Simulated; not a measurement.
# How settings change the result for 1T-MgBr2 antidot lattice, bare edges (29 atoms), part 3 of 3

One fixed geometry of 1T-MgBr2 antidot lattice, bare edges (29 atoms) is solved on a ladder of settings. A setting counts as converged where the r.m.s. difference of forces stays under 1 % of the r.m.s. force.

Kohn-Sham DFT, PBE, PAW (set soft_2), plane waves.

The cell: 11 Mg and 18 Br. Beside vacuum, support functions can miss their usual error bounds without a warning. The main run has no spin polarisation. Sampling is at Γ alone, for a cell whose shortest periodic width is 11 Å.

So far. Step 7 (Cutoff 350 eV): Forces differ from the reference by 0.26 meV/Å r.m.s., 0.14 % of their size, well within a tolerance of 1 %; the energy by +1.2 meV/atom. Step 8 (Functional r2SCAN (500 eV)): Forces differ from the reference by 64 meV/Å r.m.s., 35 % of their size. It took 87 s and 21 cycles; the reference's time can't be set against it, since the two runs asked for unlike analyses.

### Step 10. What the reference run shows

With the settings judged, the reference run is read for its physics.

Neighbours are counted within 3.12 Å (Br-Mg).

Length of the force by element and coordination:

| element | coordination | atoms | mean length of the force (eV/Å) | spread | least | most |
| --- | --- | --- | --- | --- | --- | --- |
| Br | all | 18 | 0.287 | 0.106 | 0.092 | 0.531 |
| Mg | all | 11 | 0.286 | 0.158 | 0.0485 | 0.546 |
| Mg | 4 | 6 | 0.397 | 0.110 | 0.239 | 0.546 |
| Mg | 6 | 5 | 0.154 | 0.089 | 0.0485 | 0.307 |

Löwdin charges by element and coordination (they lack the spilled electrons, 0.082 e an atom on average):

| element | coordination | atoms | mean charge (e) | spread | least | most |
| --- | --- | --- | --- | --- | --- | --- |
| Br | all | 18 | -0.627 | 0.0118 | -0.641 | -0.608 |
| Mg | all | 11 | 1.24 | 0.156 | 1.05 | 1.41 |
| Mg | 4 | 6 | 1.10 | 0.0462 | 1.05 | 1.18 |
| Mg | 6 | 5 | 1.41 | 0.0014 | 1.41 | 1.41 |

Density of states as counts of states in windows of 0.5 eV (from the Fermi level), total and the larger projections:

| from (eV) | to (eV) | total | Br p | Mg s |
| --- | --- | --- | --- | --- |
| -10 | -7.5 | 0.0 | 0.0 | 0.0 |
| -7.5 | -7 | 2.4 | 1.9 | 0.5 |
| -7 | -6.5 | 15.0 | 12.1 | 2.3 |
| -6.5 | -6 | 14.9 | 13.5 | 1.0 |
| -6 | -5.5 | 8.6 | 8.3 | 0.1 |
| -5.5 | -5 | 18.5 | 17.9 | 0.2 |
| -5 | -4.5 | 20.7 | 20.3 | 0.1 |
| -4.5 | -4 | 25.6 | 25.4 | 0.0 |
| -4 | -3.5 | 2.2 | 2.2 | 0.0 |
| -3.5 | -1.5 | 0.0 | 0.0 | 0.0 |
| -1.5 | -1 | 0.1 | 0.0 | 0.1 |
| -1 | -0.5 | 1.9 | 0.3 | 1.2 |
| -0.5 | 0 | 1.6 | 0.3 | 0.9 |
| 0 | 0.5 | 2.9 | 0.5 | 1.7 |
| 0.5 | 1 | 3.3 | 0.5 | 1.9 |
| 1 | 1.5 | 2.8 | 0.1 | 0.5 |
| 1.5 | 2 | 5.1 | 0.8 | 2.5 |
| 2 | 2.5 | 7.5 | 1.1 | 3.0 |
| 2.5 | 3 | 11.5 | 0.6 | 1.6 |

Between -26 and -10 eV lie 36 more states.

The stored curve holds about 148 of the 236 electrons; the rest, give or take the few that broadening carries across the Fermi level, lie in deeper levels below its range.

The levels nearest the highest filled one (over half full), pooled over k-points and spins:

| level less the highest filled one (eV) | occupation |
| --- | --- |
| -4.22 | 2 |
| -4.13 | 2 |
| -4.09 | 2 |
| -3.92 | 2 |
| -0.823 | 2 |
| 0 | 1.65 |
| 0.0657 | 0.353 |
| 0.581 | 0 |
| 0.887 | 0 |
| 1.23 | 0 |
| 1.59 | 0 |
| 1.65 | 0 |

Planar average of the electrostatic potential energy along the normal, with the Fermi level as zero, after a running mean with a triangular window 4 Å wide at its base:

| height (Å) | potential energy (eV) |
| --- | --- |
| 0.0 | 3.43 |
| 0.4 | 3.43 |
| 0.8 | 3.43 |
| 1.2 | 3.43 |
| 1.7 | 3.43 |
| 2.1 | 3.43 |
| 2.5 | 3.42 |
| 2.9 | 3.40 |
| 3.3 | 3.31 |
| 3.9 | 2.81 |
| 4.3 | 1.95 |
| 4.7 | 0.72 |
| 5.1 | -0.76 |
| 5.6 | -2.42 |
| 6.0 | -3.93 |
| 6.4 | -4.89 |
| 6.8 | -5.43 |
| 7.2 | -5.82 |
| 7.6 | -5.90 |
| 8.1 | -5.58 |
| 8.5 | -5.10 |
| 8.9 | -4.33 |
| 9.3 | -2.99 |
| 9.7 | -1.33 |
| 10.1 | 0.23 |
| 10.6 | 1.56 |
| 11.0 | 2.56 |
| 11.5 | 3.24 |
| 11.9 | 3.38 |
| 12.4 | 3.42 |
| 12.8 | 3.43 |
| 13.2 | 3.43 |
| 13.6 | 3.43 |
| 14.0 | 3.43 |
| 14.4 | 3.43 |
| 14.9 | 3.43 |

Valence density in the ab plane at fractional z = 0.499, with atoms of Mg within 0.2 Å of it. It is the smooth field of the valence electrons, not physical close to the nuclei.

Values in e/Å³, 13 rows by 16 columns, each cell a mean:
```
 4  0  0  0  1  6  1  0  0  0  4  2  0  0  0  2
 0  0  0  0  0  0  0  0  0  0  0  0  0  0  0  0
 0  0  3  1  0  0  0  2  3  0  0  0  0  3  0  0
 0  0  9  3  0  0  0  4  7  0  0  0  1 10  1  0
 0  0  0  0  0  0  0  0  0  0  0  0  0  0  0  0
 1  0  0  0  0  0  0  0  0  0  1  0  0  0  0  0
11  0  0  0  0  0  0  0  0  0 11  5  0  0  0  5
 0  0  0  0  0  0  0  0  0  0  0  0  0  0  0  0
 0  0  0  0  0  0  0  0  0  0  0  0  0  0  0  0
 0  0 11  4  0  0  0  4 10  0  0  0  1 12  1  0
 0  0  1  0  0  0  0  0  1  0  0  0  0  1  0  0
 0  0  0  0  0  0  0  0  0  0  0  0  0  0  0  0
 7  0  0  0  1  8  1  0  0  0  7  3  0  0  0  3
```
Columns run along a (11.5 Å), rows up along b (13.2 Å). Atoms in or near the plane, at fractional coordinates: Mg at (0.00, 0.00), Mg at (0.16, 0.25), Mg at (0.00, 0.50), Mg at (0.16, 0.75), Mg at (0.33, 0.00), Mg at (0.50, 0.25), Mg at (0.50, 0.75), Mg at (0.67, 0.00), Mg at (0.83, 0.25), Mg at (0.67, 0.50), Mg at (0.83, 0.75).

Electrostatic potential energy in the ab plane at fractional z = 0.499, with atoms of Mg within 0.2 Å of it. With pseudopotentials it is smooth inside the atoms' cores, unlike the true potential.

Values in eV, 13 rows by 16 columns, each cell a mean:
```
-31  -6   0  -1 -14 -38 -13  -1   0  -6 -31 -22  -3   0  -3 -23
 -1   0   0   0   0  -1   0   0  -1   0  -1   0   0   0   0   0
  0  -6 -28 -17  -2   1  -3 -22 -28  -5   0  -1 -11 -30 -10  -1
  0 -10 -47 -30  -2   1  -3 -33 -42  -7   0  -2 -20 -52 -17  -1
  0   0  -2  -1   2   3   2  -1  -2   0   0   0  -2  -3  -1   0
-13  -3   2   3   4   4   4   3   2  -3 -14  -9  -1   0  -1  -9
-56 -10   1   3   4   4   4   3   1 -11 -56 -39  -4   0  -4 -39
 -7  -1   2   3   4   4   4   3   2  -1  -7  -5  -1   0  -1  -5
  0  -1  -6  -3   1   3   1  -3  -5  -1   0   0  -3  -6  -2   0
  0 -11 -56 -35  -3   1  -3 -37 -54 -10   0  -2 -23 -59 -20  -1
  0  -4 -16 -10  -1   1  -1 -11 -16  -4   0   0  -8 -20  -7   0
 -2   0   0   0   0  -2   0   0   0   0  -2  -1   0   0   0  -1
-41  -8   0  -1 -17 -44 -15  -1   0  -8 -42 -30  -3   0  -4 -30
```
Columns run along a (11.5 Å; values clipped at the 3rd and 97th percentile), rows up along b (13.2 Å). Atoms in or near the plane, at fractional coordinates: Mg at (0.00, 0.00), Mg at (0.16, 0.25), Mg at (0.00, 0.50), Mg at (0.16, 0.75), Mg at (0.33, 0.00), Mg at (0.50, 0.25), Mg at (0.50, 0.75), Mg at (0.67, 0.00), Mg at (0.83, 0.25), Mg at (0.67, 0.50), Mg at (0.83, 0.75).

Mean Löwdin charges: Br -0.63, Mg +1.24 e (they miss 1.0 % of the electrons, so they add up to more than the cell's charge). Within 0.4 eV of the Fermi level the largest share is Mg s (73 % of the projected weight). The potential stands 3.44 eV above the Fermi level over the upper face and 3.43 eV under the lower one, a reading of the work function, with no dipole correction.

### Step 11. Local order

Bonds and neighbours are counted at the geometry of the runs.

Normalised to the volume that the atoms fill. Pair distribution functions g(r), in bins of 0.2 Å:

| r (Å) | total | Br-Br | Br-Mg | Mg-Mg |
| --- | --- | --- | --- | --- |
| 2.60 | 5.15 | 0.00 | 10.90 | 0.00 |
| 2.80 | 0.39 | 0.00 | 0.83 | 0.00 |
| 3.00 | 0.00 | 0.00 | 0.00 | 0.00 |
| 3.20 | 0.00 | 0.00 | 0.00 | 0.00 |
| 3.40 | 0.00 | 0.00 | 0.00 | 0.00 |
| 3.60 | 0.21 | 0.56 | 0.00 | 0.00 |
| 3.80 | 4.62 | 8.12 | 0.00 | 10.39 |
| 4.00 | 0.00 | 0.00 | 0.00 | 0.00 |
| 4.20 | 0.00 | 0.00 | 0.00 | 0.00 |
| 4.40 | 0.00 | 0.00 | 0.00 | 0.00 |
| 4.60 | 1.54 | 0.00 | 3.27 | 0.00 |
| 4.80 | 0.07 | 0.00 | 0.14 | 0.00 |
| 5.00 | 0.00 | 0.00 | 0.00 | 0.00 |
| 5.20 | 0.00 | 0.00 | 0.00 | 0.00 |
| 5.40 | 0.53 | 1.38 | 0.00 | 0.00 |
| 5.60 | 0.00 | 0.00 | 0.00 | 0.00 |
| 5.80 | 0.00 | 0.00 | 0.00 | 0.00 |
| 6.00 | 1.92 | 0.00 | 4.08 | 0.00 |
| 6.20 | 0.00 | 0.00 | 0.00 | 0.00 |
| 6.40 | 0.00 | 0.00 | 0.00 | 0.00 |
| 6.60 | 1.70 | 3.12 | 0.00 | 3.46 |
| 6.80 | 0.00 | 0.00 | 0.00 | 0.00 |
| 7.00 | 0.00 | 0.00 | 0.00 | 0.00 |
| 7.20 | 0.00 | 0.00 | 0.00 | 0.00 |
| 7.40 | 0.00 | 0.00 | 0.00 | 0.00 |
| 7.60 | 0.84 | 1.23 | 0.00 | 2.60 |
| 7.80 | 0.00 | 0.00 | 0.00 | 0.00 |

Bonds by pair of elements; cutoffs follow the first minimum of g(r), held within bounds set by covalent radii, and pairs that aren't listed don't count as bonded:

| pair A-B | cutoff (Å) | bonds | mean length (Å) | spread (Å) | shortest (Å) | B about A | A about B |
| --- | --- | --- | --- | --- | --- | --- | --- |
| Br-Mg | 3.12 | 54 | 2.67 | 0.024 | 2.62 | 3 | 4.91 |

How many atoms have how many bonded neighbours:

| element | mean | 3 | 4 | 6 |
| --- | --- | --- | --- | --- |
| Br | 3 | 18 | 0 | 0 |
| Mg | 4.91 | 0 | 6 | 5 |

Bond angles, per cent of each kind in bins of 5°:

| angle (°) | Br-Mg-Br | Mg-Br-Mg |
| --- | --- | --- |
| 85–90 | 40.5 | 1.8 |
| 90–95 | 40.5 | 98.1 |
| 95–100 | 0.0 | 0.0 |
| 100–105 | 0.0 | 0.0 |
| 105–110 | 0.0 | 0.0 |
| 110–115 | 0.0 | 0.0 |
| 115–120 | 0.0 | 0.0 |
| 120–125 | 0.0 | 0.0 |
| 125–130 | 0.0 | 0.0 |
| 130–135 | 0.0 | 0.0 |
| 135–140 | 0.0 | 0.0 |
| 140–145 | 0.0 | 0.0 |
| 145–150 | 0.0 | 0.0 |
| 150–155 | 0.0 | 0.0 |
| 155–160 | 0.0 | 0.0 |
| 160–165 | 0.0 | 0.0 |
| 165–170 | 0.0 | 0.0 |
| 170–175 | 0.0 | 0.0 |
| 175–180 | 18.9 | 0.0 |

Bond angles (no mean is given where the spread exceeds 20°):

| angle | count | mean (°) | spread (°) |
| --- | --- | --- | --- |
| Br-Mg-Br | 111 | - | - |
| Mg-Br-Mg | 54 | 91.4 | 0.7 |

Bond length by coordination (bonds to H left out):

| element | coordination | atoms | mean bond length (Å) |
| --- | --- | --- | --- |
| Mg | 4 | 6 | 2.66 |
| Mg | 6 | 5 | 2.67 |

With the cutoffs above, all Br atoms have 3 and 55 % of Mg atoms have 4 bonded neighbours.

A closer look about Mg8, which bears the longest force: 10 atoms, nearest first, numbered in the order of the input, with positions taken from that point.

| atom | x | y | z | distance (Å) | bonds | Löwdin charge (e) | Fx | Fy | Fz (eV/Å) |
| --- | --- | --- | --- | --- | --- | --- | --- | --- | --- |
| Mg8 | 0.00 | 0.00 | 0.00 | 0.00 | 4 | 1.05 | 0.444 | -0.305 | 0.086 |
| Br10 | -1.87 | 1.09 | -1.48 | 2.62 | 3 | -0.63 | -0.142 | -0.009 | -0.292 |
| Br7 | -1.89 | -1.10 | 1.52 | 2.66 | 3 | -0.61 | -0.106 | -0.124 | 0.343 |
| Br9 | 0.03 | 2.21 | 1.53 | 2.69 | 3 | -0.63 | -0.029 | -0.054 | 0.174 |
| Br17 | 1.96 | 1.12 | -1.48 | 2.70 | 3 | -0.63 | -0.113 | 0.083 | -0.512 |
| Mg6 | -1.86 | -3.30 | 0.01 | 3.79 | 4 | 1.15 | 0.229 | 0.023 | 0.067 |
| Mg11 | 1.93 | 3.27 | 0.03 | 3.80 | 6 | 1.41 | -0.053 | 0.301 | -0.036 |
| Mg27 | -3.80 | -0.01 | 0.02 | 3.80 | 6 | 1.41 | 0.009 | 0.157 | 0.097 |
| Mg1 | -1.87 | 3.31 | 0.01 | 3.80 | 6 | 1.41 | -0.023 | 0.043 | -0.003 |
| Mg15 | 3.83 | 0.04 | 0.02 | 3.83 | 4 | 1.08 | -0.292 | -0.347 | 0.093 |

The column of bonds counts only the pairs Br-Mg within 3.12 Å; other neighbours, such as metal atoms beside each other in a compound, aren't counted, and periodic images can show an atom twice.

### Step 12. What came out

- free energy per atom: -2458.3927 eV/atom
- r.m.s. force component: 0.1815 eV/Å
- potential in mid-vacuum, over the Fermi level: 3.434 eV
- wall time of the 7 DFT runs: 10 min

**Reading.** Tightening the reference moves its forces by 0.13 % with cutting off the images along the normal and 0.001 % with the preset high at the same cutoff, within the tolerance. No finished run tests a higher cutoff or a denser k-mesh on its own, so convergence there is open, and in a cell without a clear gap sampling can be the largest error. Of the other numerical variants, support functions high (0.14 %) and cutoff 350 eV (0.14 %) stay within 1 % of the reference. Among the changes of functional, dispersion, potentials or spin set against this reference, functional r2SCAN (500 eV) moves the forces most, by 64 meV/Å r.m.s. (35 %). At 29 atoms the run with support functions high takes roughly 23 times the time of plane waves (whose run also made extra analyses, so the like-for-like ratio is larger), in 30 SCF cycles against 20. Differences between support functions and plane waves include what basis error the plane-wave run still has.

In the run with isolated slab (cell lengthened by the program): the potential stands 3.44 eV above the Fermi level over the upper face and 3.43 eV under the lower one, a reading of the work function. In the reference run: 2 levels are partly filled by over 2 % (at Γ alone), and the list of levels jumps by 3.1 eV between -3.92 and -0.82 eV: the Fermi level sits among few, sparse states, as at a band edge, among defect levels or in a metal whose levels bunch into shells on a coarse mesh. The potential stands 3.44 eV above the Fermi level over the upper face and 3.43 eV under the lower one, a reading of the work function, with no dipole correction. With the cutoffs above, all Br atoms have 3 and 55 % of Mg atoms have 4 bonded neighbours.

**Limits.** The geometry was built by rule, was displaced at random and isn't relaxed at this level: its force components are 0.18 eV/Å r.m.s.

Measured cost of this study's runs, whether or not they are used above (SCF and DOS, Mg11Br18, 29 atoms, k-mesh 1×1×1), all on 4 threads of Arm Neoverse V1, shared host:

| level | cutoff | runs | wall time |
| --- | --- | --- | --- |
| PBE | 420 eV | 3 | 16 to 36 s each |
| PBE, high-accuracy support functions | 420 eV | 1 | 6.4 min |
| PBE | 680 eV | 1 | 55 s |
| PBE | 350 eV | 1 | 12 s |
| r2SCAN | 500 eV | 1 | 87 s |

[Logs are printed without paths, hosts, clocks, repeated set-up lines and the standing remarks that a program may print on its own settings, such as how far it seeks lower states.]

[Hosts, paths, dates, database ids (printed as entryN), source tags and the programs' standing remarks are cut or masked in the printed files.]
